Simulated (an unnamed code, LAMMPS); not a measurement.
# A ladder of settings on rapidly quenched Fe77P23 (at. %) (66 atoms)

One fixed geometry of rapidly quenched Fe77P23 (at. %) (66 atoms) is solved on a ladder of settings. A setting counts as converged where the r.m.s. difference of forces stays under 1 % of the r.m.s. force.

Calculated with the unnamed code; Kohn-Sham DFT, PBE, PAW (set soft_2), plane waves.

**1. Starting point**

The cell holds 66 atoms: 51 Fe and 15 P. Cell: a = 9.689 Å, b = 9.689 Å, c = 9.689 Å, α = 90.0°, β = 90.0°, γ = 90.0°. 66 atoms (51 Fe, 15 P) placed at random at 5.78 g/cm³, melted at 2200 K for 10 ps at fixed volume with the EAM Fe-P potential (Ackland et al., J. Phys.: Condens. Matter 16, S2629 (2004)). Quenched from 2200 K to 300 K at 100 K/ps and zero pressure, held 5 ps.

What the set-up can't give: The quench rate of 100 K/ps far exceeds what a furnace or splat quench reaches, so expect more defects and frozen-in strain than in a real sample. The network of bonds at the start is that of the classical potential that made the cell, and needn't be the one that DFT or experiment would give.

**2. Making the structure**

A classical potential supplies the starting structure, since it reaches far longer times than DFT.

This step: classical MD, EAM Fe-P potential (Ackland et al., J. Phys.: Condens. Matter 16, S2629 (2004)) (LAMMPS 22 Jul 2025 - Update 4).

Contents of in.lmp:

```
# melt-quench of Fe51P15
units metal
atom_style atomic
boundary p p p
region box block 0 9.8358 0 9.8358 0 9.8358
create_box 2 box
mass 1 55.8450   # Fe
mass 2 30.9738   # P
create_atoms 1 random 51 316546 NULL overlap 1.75 maxtry 2000
create_atoms 2 random 15 316553 NULL overlap 1.75 maxtry 2000
pair_style eam/fs
pair_coeff * * FeP_mm.eam.fs Fe P
neigh_modify delay 0 every 1 check yes
thermo_style custom step time temp pe press density
thermo_modify norm yes
timestep 0.002
thermo 100
min_style cg
minimize 1e-4 1e-4 200 2000
reset_timestep 0
velocity all create 2200 316547 mom yes dist gaussian
fix lim all nve/limit 0.05
fix lan all langevin 2200 2200 0.2 316548 zero yes
thermo 500
run 1000 post no
unfix lim
unfix lan
thermo 833
fix md all nvt temp 2200 2200 0.2
run 5000 post no
unfix md
thermo 950
fix md all npt temp 2200 300 0.2 iso 0 0 2
run 9500 post no
unfix md
thermo 1250
fix md all npt temp 300 300 0.2 iso 0 0 2
run 2500 post no
unfix md
write_dump all custom glass.dump id type xs ys zs modify sort id
```

On the command line:

```
lmp -in in.lmp -log none -nocite
```

Numbers of over 12 decimals in the logs are rounded to 6 here.

The program printed:

```text
LAMMPS (22 Jul 2025 - Update 4)
Created orthogonal box = (0 0 0) to (9.8358 9.8358 9.8358)
Created 51 atoms
Created 15 atoms
   Step          Time           Temp          PotEng         Press         Density
         0   0              0             -1.3264533      555104.36      5.7813374
        64   0.128          0             -3.3081633     -55330.045      5.7813374
Minimization stats:
  Stopping criterion = energy tolerance
  Energy initial, next-to-last, final =
     -1.32645329771605  -3.30784029584486  -3.30816334718886
  Force two-norm initial, final = 93.048363 0.67083092
  Iterations, force evaluations = 64 90
   Step          Time           Temp          PotEng         Press         Density
         0   0              2200          -3.3081633     -34581.354      5.7813374
       500   1              1966.1173     -3.0430889      30443.842      5.7813374
[... 5 lines left out ...]
      2499   4.998          2547.8859     -3.0209704      15883.243      5.7813374
      3332   6.664          2039.971      -3.066272       14593.765      5.7813374
      4165   8.33           2584.0393     -3.0606409      66179.948      5.7813374
      4998   9.996          2457.6554     -3.0625908      55795.673      5.7813374
      5831   11.662         2289.1026     -3.0226211      27522.046      5.7813374
[... 1 line left out ...]
   Step          Time           Temp          PotEng         Press         Density
[... 12 lines left out ...]
   Step          Time           Temp          PotEng         Press         Density
     15500   31             253.99023     -3.4075         788.97225      6.1132439
     16250   32.5           313.67539     -3.4157708     -5861.1585      6.0458875
     17500   35             279.15666     -3.413378      -7270.0306      6.0742535
     18000   36             334.86371     -3.4157489     -6838.4119      6.0474153
```

**3. Plane-wave single point**

This run is the reference for what follows, at a cutoff of 420 eV.

Contents of input.yaml:

```yaml
crystal:
  lattice:
    - [9.68938, 0.0, 0.0]
    - [0.0, 9.68938, 0.0]
    - [0.0, 0.0, 9.68938]
  atoms:
    - { symbol: Fe, position: [0.23265, 0.16485, 0.38576], spin: 2.2 }
    - { symbol: Fe, position: [0.07897, 0.25713, 0.16959], spin: 2.2 }
    - { symbol: Fe, position: [0.12482, 0.03588, 0.14715], spin: 2.2 }
    - { symbol: Fe, position: [0.1755, 0.15314, 0.67222], spin: 2.2 }
    - { symbol: Fe, position: [0.11135, 0.86795, 0.66674], spin: 2.2 }
    - { symbol: Fe, position: [0.83192, 0.87637, 0.59108], spin: 2.2 }
    - { symbol: Fe, position: [0.94723, 0.07797, 0.68141], spin: 2.2 }
    - { symbol: Fe, position: [0.52715, 0.94616, 0.61424], spin: 2.2 }
    - { symbol: Fe, position: [0.60426, 0.33414, 0.79747], spin: 2.2 }
    - { symbol: Fe, position: [0.92522, 0.09969, 0.9801], spin: 2.2 }
    - { symbol: Fe, position: [0.07609, 0.52059, 0.47556], spin: 2.2 }
    - { symbol: Fe, position: [0.56755, 0.69094, 0.14668], spin: 2.2 }
    - { symbol: Fe, position: [0.46927, 0.07672, 0.37604], spin: 2.2 }
    - { symbol: Fe, position: [0.02026, 0.25276, 0.45601], spin: 2.2 }
    - { symbol: Fe, position: [0.9839, 0.38242, 0.67395], spin: 2.2 }
    - { symbol: Fe, position: [0.50648, 0.12994, 0.94163], spin: 2.2 }
    - { symbol: Fe, position: [0.90406, 0.88004, 0.84694], spin: 2.2 }
    - { symbol: Fe, position: [0.25726, 0.675, 0.2278], spin: 2.2 }
    - { symbol: Fe, position: [0.21286, 0.19697, 0.9471], spin: 2.2 }
    - { symbol: Fe, position: [0.93812, 0.65222, 0.73295], spin: 2.2 }
    - { symbol: Fe, position: [0.06833, 0.9845, 0.42978], spin: 2.2 }
    - { symbol: Fe, position: [0.28525, 0.92902, 0.2787], spin: 2.2 }
    - { symbol: Fe, position: [0.7098, 0.92674, 0.99892], spin: 2.2 }
    - { symbol: Fe, position: [0.6575, 0.54706, 0.63252], spin: 2.2 }
    - { symbol: Fe, position: [0.46393, 0.80546, 0.38536], spin: 2.2 }
    - { symbol: Fe, position: [0.40252, 0.73661, 0.65824], spin: 2.2 }
    - { symbol: Fe, position: [0.12897, 0.98752, 0.87873], spin: 2.2 }
    - { symbol: Fe, position: [0.29869, 0.97315, 0.54426], spin: 2.2 }
    - { symbol: Fe, position: [0.19228, 0.61051, 0.67116], spin: 2.2 }
    - { symbol: Fe, position: [0.21911, 0.40125, 0.29832], spin: 2.2 }
    - { symbol: Fe, position: [0.5692, 0.57173, 0.88431], spin: 2.2 }
    - { symbol: Fe, position: [0.44315, 0.48212, 0.21362], spin: 2.2 }
    - { symbol: Fe, position: [0.49622, 0.83094, 0.89261], spin: 2.2 }
    - { symbol: Fe, position: [0.4162, 0.47946, 0.69889], spin: 2.2 }
    - { symbol: Fe, position: [0.69859, 0.46625, 0.0715], spin: 2.2 }
    - { symbol: Fe, position: [0.21506, 0.76539, 0.44726], spin: 2.2 }
    - { symbol: Fe, position: [0.63032, 0.52097, 0.36256], spin: 2.2 }
    - { symbol: Fe, position: [0.44442, 0.32574, 0.43311], spin: 2.2 }
    - { symbol: Fe, position: [0.41229, 0.3619, 0.97477], spin: 2.2 }
    - { symbol: Fe, position: [0.67661, 0.05544, 0.77517], spin: 2.2 }
    - { symbol: Fe, position: [0.77624, 0.69793, 0.98308], spin: 2.2 }
    - { symbol: Fe, position: [0.34825, 0.56114, 0.43628], spin: 2.2 }
    - { symbol: Fe, position: [0.80756, 0.49796, 0.83684], spin: 2.2 }
    - { symbol: Fe, position: [0.35079, 0.1976, 0.16487], spin: 2.2 }
    - { symbol: Fe, position: [0.40772, 0.21535, 0.71933], spin: 2.2 }
    - { symbol: Fe, position: [0.36615, 0.97722, 0.77976], spin: 2.2 }
    - { symbol: Fe, position: [0.68832, 0.77375, 0.76623], spin: 2.2 }
    - { symbol: Fe, position: [0.90622, 0.42663, 0.2522], spin: 2.2 }
    - { symbol: Fe, position: [0.23509, 0.36084, 0.56385], spin: 2.2 }
    - { symbol: Fe, position: [0.57263, 0.27956, 0.19908], spin: 2.2 }
    - { symbol: Fe, position: [0.97853, 0.37217, 0.97496], spin: 2.2 }
    - { symbol: P, position: [0.06801, 0.83203, 0.22527] }
    - { symbol: P, position: [0.09197, 0.51336, 0.12337] }
    - { symbol: P, position: [0.09635, 0.73662, 0.8744] }
    - { symbol: P, position: [0.9827, 0.72922, 0.4994] }
    - { symbol: P, position: [0.1974, 0.39042, 0.81939] }
    - { symbol: P, position: [0.59143, 0.18354, 0.56124] }
    - { symbol: P, position: [0.85847, 0.06721, 0.42245] }
    - { symbol: P, position: [0.33028, 0.98628, 0.02595] }
    - { symbol: P, position: [0.37788, 0.6346, 0.02211] }
    - { symbol: P, position: [0.79995, 0.63354, 0.21284] }
    - { symbol: P, position: [0.83933, 0.24138, 0.8019] }
    - { symbol: P, position: [0.62506, 0.93065, 0.22834] }
    - { symbol: P, position: [0.83245, 0.42318, 0.48042] }
    - { symbol: P, position: [0.81036, 0.25955, 0.1358] }
    - { symbol: P, position: [0.64478, 0.74875, 0.52482] }
magnetization:
  spin_polarized: true
kpoints:
  mp_grid: { grid: [2, 2, 2] }
hamiltonian:
  xc: pbe
scf:
  occupations: { method: fermi_dirac, width: 0.1 }
  lower_state_search: "off"
output:
  forces: true
  stress: true
  populations: true
  dos:
    method: { smearing: { sigma: 0.15 } }
    de: 0.1
    projected: { site_lists: { Fe: [Fe], P: [P] } }
  eigenvalues: true
  write_density: true
  write_potential: true
  volumetric_format: npy
```

On the command line:

```
dft run input.yaml --threads 4 --pin off --max-ram 15872MiB --backend cpu --events-out ev --progress --plain --runs-dir out
```

The program printed:

```text
Engine: dft, aarch64-unknown-linux-gnu
Pseudopotentials: kind: paw
Pseudopotential: Fe, paw, valence charge 16, recommended cutoff 420 eV (normal), Fe.paw
Pseudopotential: P, paw, valence charge 5, recommended cutoff 420 eV (normal), P.paw
[... 5 lines on functional and potentials left out ...]
Crystal: 66 atoms, lattice volume = 909.679 Å³
Basis set: ecut = 420 eV, 17845 PW (Γ), exchange–correlation on 144×144×144 points (8 copies of the dense FFT grid, shifted against one another)
Bands: 602, of which v1, the nominal top of the filled ones, is band 446 counted from 1 (445 counted from 0)
Symmetry: 1 space group operations
Space group: P1 (ITA 1), of the structure as read, at distance tolerance 9.7e-5 Å
Magnetic group: BNS 1.1 (UNI 1), of the structure as read, at distance tolerance 9.7e-5 Å
k-points: 8
[... 5 lines on functional and potentials left out ...]
Initial density: superposition of atomic densities (chi_scale 0.1, normalization cell)
Starting moments: Σ|m| = 112.2 μB on 51 of 66 sites
Initial wavefunctions: pseudopotential atomic-orbital guess
Functional: x = pbe(κ = 0.804, μ = 0.219515), c = pbe(β = 0.066725)
SCF iter   1: F=—  HF=-239849.140131 eV  |F-HF|=—  |Δ(HF+E_count)|=         —  Δρ=6.05e-2 (↑3.63e-2 ↓6.05e-2)  dr2=2.87e2  dr2_m=6.19e0  M=101.787 μB ∫|m|=106.402 μB  β_m=0.30  ethr=3.10e-3  ⟨swp⟩=5.5  Hψ=34173  notcnv=0  defer=281
preconditioner: auto → Kerker (q_TF=auto, 2.719 Å⁻¹)  [metal: Δε(μ)=0.003 eV  Ē_g=6.489 eV  σ=0.100 eV  W_gap=0.01  n_scr=304 (ndim 8)  ℏωp=27.1 eV  f_vac=0.005  D(μ)=70.71/eV (n_scr^D=798)]
spin=Collinear: Kerker preconditioning applied to the charge; magnetization (m = ρ↑ − ρ↓) channel mixes plain (no charge-response kernel on spin).
SCF iter   2: F=—  HF=-239847.408868 eV  |F-HF|=—  |Δ(HF+E_count)|=    1.73e0  Δρ=8.80e-2 (↑7.04e-2 ↓8.80e-2)  dr2=2.46e2  dr2_m=6.63e0  M=93.604 μB ∫|m|=98.793 μB  β_m=0.30  ethr=3.10e-3  ⟨swp⟩=2.9  Hψ=16572  notcnv=0  defer=1064
SCF iter   3: F=—  HF=-239844.021770 eV  |F-HF|=—  |Δ(HF+E_count)|=    3.39e0  Δρ=7.24e-2 (↑4.12e-2 ↓7.24e-2)  dr2=2.66e2  dr2_m=4.26e0  M=100.832 μB ∫|m|=107.014 μB  β_m=0.30  ethr=3.10e-3  ⟨swp⟩=3.6  Hψ=19963  notcnv=0  defer=1051
SCF iter   4: F=—  HF=-239834.114641 eV  |F-HF|=—  |Δ(HF+E_count)|=    9.91e0  Δρ=3.87e-2 (↑2.56e-2 ↓3.87e-2)  dr2=5.06e1  dr2_m=2.33e0  M=102.054 μB ∫|m|=108.676 μB  β_m=0.30  ethr=3.10e-3  ⟨swp⟩=2.6  Hψ=19002  notcnv=0  defer=1012
SCF iter   5: F=—  HF=-239834.072307 eV  |F-HF|=—  |Δ(HF+E_count)|=   4.23e-2  Δρ=4.55e-2 (↑3.44e-2 ↓4.55e-2)  dr2=6.90e1  dr2_m=1.66e0  M=101.504 μB ∫|m|=108.386 μB  β_m=0.30  ethr=3.10e-3  ⟨swp⟩=2.8  Hψ=14672  notcnv=0  defer=1006
SCF iter   6: F=—  HF=-239832.146846 eV  |F-HF|=—  |Δ(HF+E_count)|=    1.93e0  Δρ=1.77e-2 (↑1.77e-2 ↓1.58e-2)  dr2=6.60e0  dr2_m=1.36e0  M=103.689 μB ∫|m|=111.007 μB  β_m=0.30  ethr=3.10e-3  ⟨swp⟩=2.2  Hψ=13663  notcnv=0  defer=1006
SCF iter   7: F=—  HF=-239832.221715 eV  |F-HF|=—  |Δ(HF+E_count)|=   7.49e-2  Δρ=1.65e-2 (↑1.29e-2 ↓1.65e-2)  dr2=3.35e0  dr2_m=1.28e0  M=104.457 μB ∫|m|=112.119 μB  β_m=0.30  ethr=7.41e-4  ⟨swp⟩=2.2  Hψ=10966  notcnv=0  defer=998
SCF iter   8: F=—  HF=-239832.145056 eV  |F-HF|=—  |Δ(HF+E_count)|=   7.67e-2  Δρ=1.25e-2 (↑1.25e-2 ↓1.23e-2)  dr2=2.70e0  dr2_m=8.15e-1  M=104.889 μB ∫|m|=112.947 μB  β_m=0.30  ethr=3.76e-4  ⟨swp⟩=2.0  Hψ=14004  notcnv=0  defer=998
SCF iter   9: F=—  HF=-239832.189238 eV  |F-HF|=—  |Δ(HF+E_count)|=   4.42e-2  Δρ=1.00e-2 (↑9.34e-3 ↓1.00e-2)  dr2=4.74e-1  dr2_m=7.07e-1  M=105.532 μB ∫|m|=113.830 μB  β_m=0.30  ethr=3.03e-4  ⟨swp⟩=2.0  Hψ=9571  notcnv=0  defer=998
SCF iter  10: F=—  HF=-239832.263313 eV  |F-HF|=—  |Δ(HF+E_count)|=   7.41e-2  Δρ=8.34e-3 (↑8.34e-3 ↓8.01e-3)  dr2=2.64e-1  dr2_m=5.19e-1  M=105.958 μB ∫|m|=114.449 μB  β_m=0.30  ethr=5.32e-5  ⟨swp⟩=1.0  Hψ=8634  notcnv=0  defer=998
[...]
spin-set hold released at iteration 13 (site moments contracting): the magnetisation degrees of freedom join the quasi-Newton model from the next iteration; the mixer history was flushed
[...]
SCF iter  38: F=—  HF=-239832.513470 eV  |F-HF|=—  |Δ(HF+E_count)|=   2.95e-6  Δρ=3.76e-5 (↑2.25e-5 ↓3.76e-5)  dr2=3.60e-5  dr2_m=1.76e-6  M=109.363 μB ∫|m|=118.759 μB  β_m=0.42  ethr=5.63e-9  ⟨swp⟩=1.5  Hψ=11805  notcnv=0  defer=992
SCF iter  39: F=—  HF=-239832.513470 eV  |F-HF|=—  |Δ(HF+E_count)|=   2.86e-7  Δρ=3.53e-5 (↑2.34e-5 ↓3.53e-5)  dr2=3.31e-5  dr2_m=1.11e-6  M=109.362 μB ∫|m|=118.758 μB  β_m=0.39  ethr=4.04e-9  ⟨swp⟩=1.0  Hψ=8640  notcnv=0  defer=992
SCF iter  40: F=—  HF=-239832.513470 eV  |F-HF|=—  |Δ(HF+E_count)|=   5.22e-8  Δρ=3.57e-5 (↑1.76e-5 ↓3.57e-5)  dr2=2.91e-5  dr2_m=1.23e-6  M=109.363 μB ∫|m|=118.759 μB  β_m=0.31  ethr=3.71e-9  ⟨swp⟩=1.9  Hψ=9198  notcnv=0  defer=992
SCF iter  41: F=—  HF=-239832.513469 eV  |F-HF|=—  |Δ(HF+E_count)|=   8.20e-7  Δρ=1.26e-5 (↑5.97e-6 ↓1.26e-5)  dr2=2.79e-6  dr2_m=3.64e-7  M=109.362 μB ∫|m|=118.758 μB  β_m=0.31  ethr=3.27e-9  ⟨swp⟩=1.0  Hψ=8640  notcnv=0  defer=992
SCF iter  42: F=—  HF=-239832.513469 eV  |F-HF|=—  |Δ(HF+E_count)|=   2.02e-8  Δρ=9.17e-6 (↑6.75e-6 ↓9.17e-6)  dr2=2.17e-6  dr2_m=1.90e-7  M=109.361 μB ∫|m|=118.758 μB  β_m=0.31  ethr=3.14e-10  ⟨swp⟩=1.4  Hψ=8797  notcnv=0  defer=992
SCF iter  43: F=—  HF=-239832.513469 eV  |F-HF|=—  |Δ(HF+E_count)|=   1.23e-8  Δρ=5.78e-6 (↑4.06e-6 ↓5.78e-6)  dr2=7.82e-7  dr2_m=1.03e-7  M=109.361 μB ∫|m|=118.758 μB  β_m=0.39  ethr=2.44e-10  ⟨swp⟩=1.0  Hψ=8640  notcnv=0  defer=992
SCF iter  44: F=—  HF=-239832.513469 eV  |F-HF|=—  |Δ(HF+E_count)|=   5.63e-8  Δρ=8.05e-6 (↑4.96e-6 ↓8.05e-6)  dr2=1.67e-6  dr2_m=9.56e-8  M=109.361 μB ∫|m|=118.758 μB  β_m=0.37  ethr=8.78e-11  ⟨swp⟩=2.0  Hψ=12680  notcnv=0  defer=992
SCF iter  45: F=—  HF=-239832.513469 eV  |F-HF|=—  |Δ(HF+E_count)|=   6.93e-9  Δρ=5.54e-6 (↑4.29e-6 ↓5.54e-6)  dr2=9.67e-7  dr2_m=3.49e-8  M=109.361 μB ∫|m|=118.758 μB  β_m=0.32  ethr=8.78e-11  ⟨swp⟩=2.0  Hψ=13809  notcnv=0  defer=992
SCF iter  46: F=—  HF=-239832.513469 eV  |F-HF|=—  |Δ(HF+E_count)|=   9.63e-9  Δρ=4.66e-6 (↑2.21e-6 ↓4.66e-6)  dr2=5.01e-7  dr2_m=2.77e-8  M=109.361 μB ∫|m|=118.758 μB  β_m=0.26  ethr=8.78e-11  ⟨swp⟩=1.0  Hψ=8640  notcnv=0  defer=992
SCF iter  47: F=-239832.513469 eV  HF=-239832.513469 eV  |F-HF|=6.42e-8  |Δ(HF+E_count)|=   1.48e-8  Δρ=1.86e-6 (↑1.57e-6 ↓1.86e-6)  dr2=8.16e-8  dr2_m=1.11e-8  M=109.361 μB ∫|m|=118.758 μB  ethr=1.12e-11  ⟨swp⟩=13.9  Hψ=64357  notcnv=0
SCF 1 converged in 47 iterations: F = -239832.513469 eV  dr2 = 8.16e-8
  greatest PAW one-centre occupation: 1.002 electrons in one spin orbital (limit 2), on the Fe atom at site 49 (counted from 0), in its partial waves of l = 1
SCF converged after 47 iterations
Magnetization: 109.3612 μB (500.1806 up, 390.8194 down)
Absolute magnetization: 118.7707 μB (∫|ρ↑−ρ↓|, with the PAW one-centre terms)
Spin contamination: 2.9669 ħ² per cell (⟨S²⟩ above its minimum at these occupations)
Per-site moments (μB) at R_I (Å): [(2.326752, 0.960686), (2.101001, 0.907539), (1.670196, 0.901601), (2.289558, 0.961263), (2.009038, 0.975328), [...]
Free energy (F): -239832.513469 eV
Harris-Foulkes:  -239832.513469 eV  (|F-HF|=6.42e-8)
Internal energy: -239830.258519 eV  (E = F + TS)
E sigma→0 (E₀):  -239831.385994 eV
Entropy (-TS):   -2.254950 eV (-34.166 meV/atom)
Fermi energy:    13.982399 eV
--- Per-component energies (eV) ---
  E_band       = -14023.507051
  E_kinetic    = 18882.397452
  E_local      = -163622.984656  (includes V_loc(G=0)·N_el)
  E_nonlocal   = 11704.636126
  E_hartree    = 71516.431073
  E_xc         = -6897.806723
  E_vxc        = -8604.571326  (∫ρ·V_xc dr)
  E_paw        = -78256.912759  (= ΣΔE_a)
  E_vpaw       = -15415.940983  (= ΣTr[D̂ρ^β])
  E_aug_tail   = 0.043793  (compensation charges beyond the density's cutoff)
  E_ewald      = -93156.062825
  E_smearing   = -2.254950  (= −TS)
  E_closure    = -0.000000  (closes the sum)
  Σ components = -239832.513469   (vs F -239832.513469, Δ=0.00e0)
--- Forces (eV/Å), atoms counted from 1 ---
  atom   1  Fe     0.15624067    -0.04775016     0.62450448
  atom   2  Fe    -0.61103749     0.37154785    -0.02724369
  atom   3  Fe    -0.39186391    -0.26136836    -0.96758725
  atom   4  Fe    -0.57514429    -0.50118665     0.18328846
  atom   5  Fe    -0.01201999    -0.45311996    -0.09981405
  atom   6  Fe     0.49242079     0.26991375    -0.80669553
  atom   7  Fe    -0.41546240     0.09424091    -0.42979782
  atom   8  Fe     1.48274493     0.27924367    -0.92883519
  atom   9  Fe     1.16724866    -0.48333272    -0.16784543
  atom  10  Fe     0.04432100     0.75006252    -0.09815238
  atom  11  Fe    -1.21438412     0.33943195    -0.71473068
  atom  12  Fe     0.49375526     1.05716229     0.62517363
  atom  13  Fe     0.92271338    -0.26516483    -0.18242933
  atom  14  Fe    -1.33792546    -0.03091272    -0.38632029
[...]
atom  65  P      0.59309027    -0.11131009    -0.68369297
  atom  66  P     -0.22397397     0.17018742    -0.00997521
  max |Σ_I F_I| component: 9.81e-5 eV/Å
--- Stress (GPa, compression-positive) ---
       -6.307753       0.422628       0.752407
        0.422628      -5.828206      -0.551578
        0.752407      -0.551578      -8.269314
  P = ⅓ Tr σ = -6.8018 GPa (-68.018 kbar)
--- Band table (eV; the first three rows and the last of 16) ---
  k-point 0 ↑: bands = ["-74.5254", "-74.4843", "-74.4482", "-74.4379", [... 586 levels ...], "21.7680", "21.8410", "21.9505", "22.0630", "22.0914", "22.1064", "22.1759", "22.2433", "22.2747", "22.3946", "22.4246", "22.5017"]
[...]
--- Löwdin populations: 66 sites ---
  site symbol       q [e]    m [muB]
     0     Fe     15.7529     2.4051
     1     Fe     15.6812     2.1983
     2     Fe     15.7382     1.7463
[...]
65      P      5.2917    -0.1828
  spilling = 0.012283 (of n_electrons = 891.000000)
```

Run time: 24 min. Hardware: 4 threads of Arm Neoverse V1, shared host; peak memory 11 GiB; 1.6 h of CPU time.

The column dr2 measures how far the density is from self-consistency, as an energy; F and HF (Harris–Foulkes) agree once it is small.

The run gave:

```yaml
free_energy: -239832.5135 eV
free_energy_per_atom: -3633.8260 eV/atom
scf_cycles: 47
pressure: -6.802 GPa
r_m_s_force_component: 0.5922 eV/Å
longest_force: 1.869 eV/Å
fermi_energy: 13.98 eV
levels_partly_filled_by_over_2_per_cent: 429
total_moment: 109.4 μB
absolute_moment: 118.8 μB
spilling_of_the_projection: 0.01228
```

The r.m.s. force component of 0.59 eV/Å and the pressure of -6.8 GPa set the scale for the differences below.

(Part 1 of 3 ends here.)

[Logs are printed without paths, hosts, clocks, repeated set-up lines and the standing remarks that a program may print on its own settings, such as how far it seeks lower states.]

[Hosts, paths, dates, database ids (printed as entryN), source tags and the programs' standing remarks are cut or masked in the printed files.]
